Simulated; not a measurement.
# Residual resistivity of random alloys in Li

Which partners scatter the electrons of Li most when mixed in at random, once Nordheim's factor x(1 − x) is divided out?

How it was computed: unnamed code, plane waves with PAW datasets at their recommended cutoffs (420 eV for most), Fermi-Dirac smearing; ballistic transmission by layer matching. A region of three lengths between perfect Li(100) leads has the given share of its sites taken by the solute at random, in a 2×2 lateral cell on the host's lattice, PBE. The area resistance is RA = A (h/2e²)(1/T − 1/N), with T the zone-mean transmission per spin and N the lead's channels, both averaged over a few energies near the Fermi level; for magnets each spin is taken apart, with h/e², and the two conduct in parallel. The slope against length is the resistivity.

What came out:

| solute | fraction x | groups apart | slope (µΩ cm) | slope / x(1 − x) (µΩ cm) | scatter of fit (% of rise) |
| --- | --- | --- | --- | --- | --- |
| Mg | 0.25 | 1 | 18 | 96 | 0.4 |
| Ag | 0.25 | 10 | 24 | 126 | 14 |
| Ti | 0.5 | 3 | 157 | 628 | 0.7 |
| Nb | 0.5 | 4 | 180 | 722 | 2 |
| Ta | 0.75 | 4 | 177 | 943 | 5 |

By hand for Ta 75 %: 177 µΩ cm / (0.75 × 0.25) = 943 µΩ cm.

**Answer.** Divided by x(1 − x), the resistivity runs from 96 µΩ cm (Mg 25 %) to 943 (Ta 75 %). These 5 rows show no rise with the distance in group number from Li (correlation of its logarithm −0.20); fractions differ between them.

**Limits.** Atoms sit on the host's lattice, so size misfit doesn't scatter, and one draw for each length in a small cell leaves scatter of tens of per cent. For weak scatterers the regions are short against the mean free path, and the slope runs some 5 to 20 % over the bulk value. Many of these pairs order or separate in practice. Rows Ti 50 % may be hypothetical phases, since the solute's own structure is another. Group numbers don't measure valence across the s, p and d blocks. At 100 µΩ cm and over the mean free path nears an atomic spacing, where such rules lose their ground. Spin-orbit coupling is left out, which matters for Ta.

Wall times in the study that this comes from, which may hold more runs than are used here (SCF and transmission, PBE, 56 to 88 atoms, k-mesh 3×3×1, cutoff 420 eV), on shared hosts:

| formula | hardware | runs | wall time |
| --- | --- | --- | --- |
| Li13Mg; Li8Mg; Li19Mg3 | 4 threads of Intel Xeon Platinum 8375C at 2.90GHz (Ice Lake) | 3 | 4 to 9.5 min each |
| Li13Ag; Li8Ag; Li19Ag3 | 4 threads of Intel Xeon 6975P-C (Granite Rapids) | 3 | 3.1 to 8.1 min each |
| Li6Ti; Li7Ti2; Li8Ti3 | 4 threads of Intel Xeon Platinum 8259CL at 2.50GHz (Skylake/Cascade Lake) | 3 | 5.4 to 16 min each |
| Li6Nb; Li7Nb2; Li8Nb3 | 4 threads of Arm Neoverse V1 | 3 | 8.6 to 21 min each |
| Li11Ta3; Li2Ta; Li13Ta9 | 4 threads of Arm Neoverse V2 | 3 | 6.2 to 17 min each |
